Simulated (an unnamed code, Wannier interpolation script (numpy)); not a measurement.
# 2H CrFI monolayer: anomalous Hall and Nernst conductivities from Wannier functions, part 2 of 2

How large a transverse current does the Berry curvature of 2H CrFI monolayer drive, and how does it follow the filling?

unnamed code; PBE with U = 1.75 eV on Cr, plane waves, spinors with spin–orbit coupling; Wannier interpolation.

So far. Step 4 (Self-consistent run): The run ends ferromagnetic, in the typed pattern. Step 5 (Topological invariants): The lowest 28 bands and the next ones touch, or come too close for this mesh to tell, so no index of the whole zone is read.

## Step 7: Interpolation on dense meshes

The Berry curvature peaks sharply where spin–orbit coupling splits states near the Fermi energy, so the sum is repeated on finer meshes, and a temperature smooths the occupation step.

A script picks the subspace from the projections, lowers the spread by a short descent, and takes spin and orbital operators from the orthonormalised projections. Pairs of states closer than 0.02 eV are damped in the spin and orbital sums (the key broadening serves the optics alone). Meshes are rounded to multiples of the Wannier mesh, and the results are averaged over the point group, which imposes its zeros and equalities. The tops of the windows are set anew from the energies on the Wannier mesh. The cell holds 16.0 Å along the normal, vacuum included. Logs give S/cm of that cell; tables and results give the sheet's conductance, and components with a current or field along the normal have no meaning. The axis is that of the majority spin, which the programs print as a positive magnetization.

berry.in

```
seed = w
model = projections
fermi_energy = -0.90502
temperature = 300
threads = 4
electrons = 20
moments = 0.000 0.000 3.558  -0.000 0.000 0.200  -0.000 -0.000 -0.141
meshes = 50 50 1  110 110 1  170 170 1
reduce_mesh = true
outer_window = -23.87 9.34
frozen_window = -23.87 2.09
subspace_iterations = 15
spread_steps = 150
start = atomic
broadening = 0.1
plane = -0.5 -0.5 -0.0  1 0 0  0 1 0
plane_points = 61
node_window = 0.2
node_mesh = 14
tight_binding_limit = true
bands_file = bands.tsv
path = 0 0 0  0.5 0 0  0.33333333 0.33333333 0  0 0 0
check_window = 1.5
```

Run with:

```bash
python berry.py berry.in
```

Elapsed: 11 s, on 4 threads of Arm Neoverse V1, shared host; peak memory 0.14 GiB; 25 s of CPU time.

Counting electrons on the dense mesh moves the Fermi energy by +41 meV from the typed one; the mesh and smearing of the self-consistent run and the miss of the model all enter. All sums of the script use the moved value.

The model follows the run's bands within 1.5 eV of the Fermi energy to 11 meV r.m.s. and 39 meV at worst, inside the 50 and 400 meV that were set as limits.

Wannier model against the run's bands. The electronic bands at the labelled points (eV, zero at the Fermi level of the self-consistent run; # counts the bands kept):

```
          point    #13    #14    #15    #16   #17   #18   #19   #20
              Γ  -0.67  -0.41  -0.02   0.31  0.94  1.81  2.60  3.84
0.53 of the way  -1.17  -0.88  -0.74  -0.46  0.41  3.09  3.41  3.74
              M  -1.63  -1.22  -0.98  -0.12  0.41  2.71  4.00  4.25
0.47 of the way  -1.67  -1.33  -0.91  -0.17  0.22  3.15  4.01  4.20
              K  -1.69  -1.41  -0.83  -0.06  0.01  3.58  4.08  4.18
0.47 of the way  -1.66  -0.97  -0.78  -0.67  0.34  3.20  3.83  3.86
              Γ  -0.67  -0.41  -0.02   0.31  0.94  1.81  2.60  3.84
```

The same for DFT:

```
point    #13    #14    #15    #16   #17   #18   #19   #20
    Γ  -0.67  -0.41  -0.02   0.31  0.94  1.81  2.60  3.78
    M  -1.64  -1.22  -0.98  -0.13  0.41  2.69  3.38  3.62
    K  -1.69  -1.42  -0.84  -0.03  0.01  3.09  3.77  4.15
    Γ  -0.67  -0.41  -0.02   0.31  0.94  1.81  2.60  3.78
```

On the meshes from coarse to fine the Hall conductance at 300 K reads 1.026, 1.010 and 1.011 e²/h. The last step changes it by under 1 %, so at the Fermi energy the sum has settled for this model.

On the meshes from coarse to fine the spin Hall component z:xy at 300 K reads -0.487, -0.479 and -0.480 (hbar/e) e²/h. The last step changes it by under 1 %, so at the Fermi energy the sum has settled for this model.

T = 300 K, mesh [170, 170, 1]. The anomalous Hall conductivity, xy by shift of the Fermi energy, zero at the neutral filling:

```
shift of the Fermi energy (eV)  anomalous Hall conductivity, xy (e²/h)
                         -1.50                                    0.58
                         -1.40                                   0.631
                         -1.30                                   0.642
                         -1.20                                   0.605
                         -1.10                                   0.573
                         -1.00                                   0.532
                         -0.90                                   0.367
                         -0.80                                   0.101
                         -0.65                                  -0.035
                         -0.55                                   0.664
                         -0.45                                   0.332
                         -0.35                                   0.379
                         -0.25                                    1.02
                         -0.15                                    1.39
                         -0.05                                    1.16
                          0.00                                    1.01
                          0.05                                   0.782
                          0.15                                   0.128
                          0.25                                  -0.257
                          0.35                                  -0.387
                          0.45                                   -0.37
                          0.55                                  -0.258
                          0.65                                  -0.137
                          0.80                                  -0.025
                          0.90                                  -0.002
                          1.00                                       0
                          1.10                                       0
                          1.20                                       0
                          1.30                                       0
                          1.40                                       0
                          1.50                                       0
```

T = 300 K, mesh [170, 170, 1]. Table of anomalous Nernst conductivity, xy by shift of the Fermi energy, zero at the neutral filling:

```
shift of the Fermi energy (eV)  anomalous Nernst conductivity, xy (nA/K)
                         -1.50                                      0.12
                         -1.35                                    -0.024
                         -1.20                                     0.099
                         -1.05                                      0.12
                         -0.95                                     0.462
                         -0.80                                      1.32
                         -0.65                                     -2.67
                         -0.50                                     0.975
                         -0.35                                     -1.23
                         -0.20                                     -1.05
                         -0.05                                     0.811
                          0.00                                      1.07
                          0.05                                      1.55
                          0.20                                      1.08
                          0.35                                     0.187
                          0.50                                    -0.318
                          0.65                                    -0.307
                          0.80                                    -0.114
                          0.95                                    -0.008
                          1.05                                         0
                          1.20                                         0
                          1.35                                         0
                          1.50                                         0
```

Bands and moments of 0 K. Table of anomalous Nernst conductivity, xy by T:

```
T (K)  anomalous Nernst conductivity, xy (nA/K)
   50                                      0.16
  100                                     0.299
  150                                     0.461
  200                                     0.649
  300                                      1.07
  400                                      1.48
  500                                      1.81
```

T = 300 K, mesh [170, 170, 1]. The spin Hall conductivity, z:xy by shift of the Fermi energy, zero at the neutral filling:

shift of the Fermi energy (eV), spin Hall conductivity, z:xy ((hbar/e) e²/h) and a bar from the least value:
```
    -1.50      0.280 #####################
    -1.40      0.238 ####################
    -1.30      0.256 ####################
    -1.20      0.298 #####################
    -1.10      0.327 ######################
    -1.00      0.347 #######################
    -0.90      0.421 ########################
    -0.80      0.679 ##############################
    -0.65      0.479 ##########################
    -0.55      0.173 ###################
    -0.45      0.085 #################
    -0.35     -0.064 #############
    -0.25     -0.444 #####
    -0.15     -0.655 
    -0.05     -0.558 ##
     0.00     -0.480 ####
     0.05     -0.362 #######
     0.15     -0.037 ##############
     0.25      0.149 ##################
     0.35      0.203 ###################
     0.45      0.187 ###################
     0.55      0.130 ##################
     0.65      0.069 ################
     0.80      0.013 ###############
     0.90      0.002 ###############
     1.00      0.001 ###############
     1.10      0.001 ###############
     1.20      0.001 ###############
     1.30      0.001 ###############
     1.40      0.001 ###############
     1.50      0.001 ###############
```

The orbital current is built from atom-centred L of all projected shells; its size, and at times its sign, hang on that choice and on the model.

T = 300 K, mesh [170, 170, 1]. Orbital Hall conductivity, z:xy against shift of the Fermi energy, zero at the neutral filling:

```
shift of the Fermi energy (eV)  orbital Hall conductivity, z:xy ((hbar/e) e²/h)
                         -1.50                                             1.59
                         -1.35                                             1.21
                         -1.20                                            0.745
                         -1.05                                            0.626
                         -0.95                                            0.643
                         -0.80                                            0.681
                         -0.65                                            0.259
                         -0.50                                            0.144
                         -0.35                                             0.59
                         -0.20                                             1.12
                         -0.05                                             1.05
                          0.00                                             1.07
                          0.05                                             1.06
                          0.20                                            0.899
                          0.35                                            0.498
                          0.50                                            0.109
                          0.65                                           -0.064
                          0.80                                           -0.114
                          0.95                                           -0.127
                          1.05                                           -0.128
                          1.20                                           -0.128
                          1.35                                           -0.128
                          1.50                                           -0.128
```

Sign(Ω) log10(1 + |Ω|/Å²), Ω along z of the filled states over k along [1.0, 0.0, 0.0] and k along [0.0, 1.0, 0.0].

Ten even steps from '0' (-1.23) to '9' (1.07), each cell a mean:
```
432000121100124432123344321234
333210023200123332111233211112
233332115531233332211126620012
233443322441233443322128773122
444444444323344444444334786333
555555455678765545555543322234
456655456789987655556654310123
345555446789998765455654321012
234555446789657886545554432112
233444556788555588765444433222
433344456788556557876544443344
443333446789655655798654433334
121122334689965555599864332211
000000111368999787999984211000
000000024425778888888773254200
223332114542456666666664235521
245555421211345555555554321312
235666642100234455555544432001
024566653100123445555554433200
001356653200123344556654433320
100124543100123333445655433332
420001232100134432234554322334
```
Columns: k along [1.0, 0.0, 0.0] from -0.5 to 0.5; rows upwards: k along [0.0, 1.0, 0.0] from -0.5 to 0.5.

## Step 8: The same on the program's own minimised functions

The Hall conductivity doesn't hang on the choice of functions if both span the same states, so a second set is a check.

berry.in

```
seed = w
model = tb_file
fermi_energy = -0.90502
temperature = 300
threads = 4
electrons = 20
moments = 0.000 0.000 3.558  -0.000 0.000 0.200  -0.000 -0.000 -0.141
meshes = 50 50 1  110 110 1
all_quantities = false
reduce_mesh = true
bands_file = bands.tsv
path = 0 0 0  0.5 0 0  0.33333333 0.33333333 0  0 0 0
check_window = 1.5
```

Run with:

```bash
python berry.py berry.in
```

Elapsed: 1.6 s, on 4 threads; peak memory 0.1 GiB.

This step gave:

* miss along the path near the Fermi energy, r.m.s.: 0.01060 eV
* total spread: 30.64 Å²

On the same mesh the Hall value goes from 1.01 to 1.08 e²/h, a change of 6.7 %. The Nernst value goes from 1.1 to 1.2 nA/K.

## Step 9: A changed input

The frozen window is ended under the Fermi energy on purpose, to show what it protects.

berry.in, as its differences from that of step 8:

```diff
@@ -1,3 +1,3 @@
 seed = w
-model = tb_file
+model = projections
 fermi_energy = -0.90502
@@ -8,4 +8,9 @@
 meshes = 50 50 1  110 110 1
-all_quantities = false
 reduce_mesh = true
+outer_window = -23.87 9.34
+subspace_iterations = 15
+spread_steps = 150
+start = atomic
+broadening = 0.1
+frozen_window = -23.87 -1.41
 bands_file = bands.tsv
```

Run with:

```bash
python berry.py berry.in
```

Elapsed: 6.1 s, on 4 threads; peak memory 0.12 GiB.

Read from the output:

```yaml
gauge_invariant_spread: 25.72 Å²
miss_along_the_path_near_the_fermi_energy_r_m_s: 0.04427 eV
miss_along_the_path_near_the_fermi_energy_largest: 0.1493 eV
total_spread: 29.72 Å²
```

The miss along the path goes from 11 to 44 meV r.m.s. This model isn't held to the run's states at the Fermi energy, so its sums don't count.

## Step 10: Another try

One choice of the model is changed to see whether the results hang on it: another start of the spread descent.

berry.in, as its differences from that of step 9:

```diff
@@ -10,7 +10,7 @@
 outer_window = -23.87 9.34
+frozen_window = -23.87 2.09
 subspace_iterations = 15
 spread_steps = 150
-start = atomic
 broadening = 0.1
-frozen_window = -23.87 -1.41
+start = sp3
 bands_file = bands.tsv
```

Run with:

```bash
python berry.py berry.in
```

Wall time 6.1 s (4 threads); peak memory 0.12 GiB; 12 s of CPU time.

Numbers from this step:

| Property | Result |
| --- | --- |
| gauge-invariant spread | 27.20 Å² |
| miss along the path near the Fermi energy, r.m.s. | 0.01046 eV |
| miss along the path near the Fermi energy, largest | 0.03814 eV |
| total spread | 31.53 Å² |

On the same mesh the Hall value goes from 1.01 to 1.03 e²/h, a change of 2.3 %, so on this mesh it hardly hangs on this choice. The Nernst value goes from 1.1 to 1.1 nA/K.

## Step 11: A check by hand

The log gives 245.0 S/cm for a cell 15.99 Å high. A sheet's conductance is that value times the height: 245.0 S/cm × 15.99×10⁻⁸ cm = 3.918×10⁻⁵ S. One quantum is e²/h = 3.874×10⁻⁵ S, so the sheet carries 1.011 e²/h, whatever the vacuum. The Fermi energy cuts bands here, so a value near a whole number is no sign of quantisation.

## Step 12: What came out

| Item | Value |
| --- | --- |
| state | ferromagnetic |
| anomalous Hall conductivity at 300 K, σ_xy | 1.011 e²/h |
| anomalous Nernst conductivity at 300 K, α_xy | 1.07 nA/K |
| spin Hall conductivity z:xy (spin:current,field) at 300 K | -0.48 (hbar/e) e²/h |
| Wannier functions | 28, miss along the path 11 meV r.m.s. near the Fermi energy |

At 300 K the intrinsic Hall conductivity of the sheet is 1.01 e²/h. The spin Hall conductivity z:xy is -0.48 (hbar/e) e²/h. Within ±1.0 eV this spin Hall component is largest in size, about 0.84, with the Fermi energy shifted by -0.75 eV, and it changes sign in that range; away from zero shift the mesh wasn't checked. Two sets of Wannier functions give Hall values 6.3 % apart on the same mesh. A shift of the Fermi energy by ±0.1 eV moves the largest component between 0.467 and 1.31 e²/h, so doping, disorder or another functional can change it much. Leaving out the off-diagonal position elements (the tight-binding limit) moves the Hall vector by 3.9 %. The curvature on the map reaches about 31 Å². In the results only the spin Hall component with the spin along the moments is given; where spin–orbit splittings are small, it also hangs on the damping of close pairs (0.02 eV here). Only the intrinsic part is computed; wherever there are carriers, scattering adds side-jump and skew parts of either sign. The typed magnetic state was kept; it was not shown to be the lowest, and a real sample may order otherwise.

[Logs and program files are shortened in this print: banners, set-up blocks, solver, clock and traceback lines can be left out without a mark of their own.]

[Logs are printed without paths, hosts, clocks, repeated set-up lines and the standing remarks that a program may print on its own settings, such as how far it seeks lower states.]

[Hosts, paths, dates, database ids (printed as entryN), source tags and the programs' standing remarks are cut or masked in the printed files.]

[Where a cell is said to come from a database of computed structures, the database is the Materials Project.]

[Lattice constants of own cells that a recipe calls measured were typed without a cited source.]
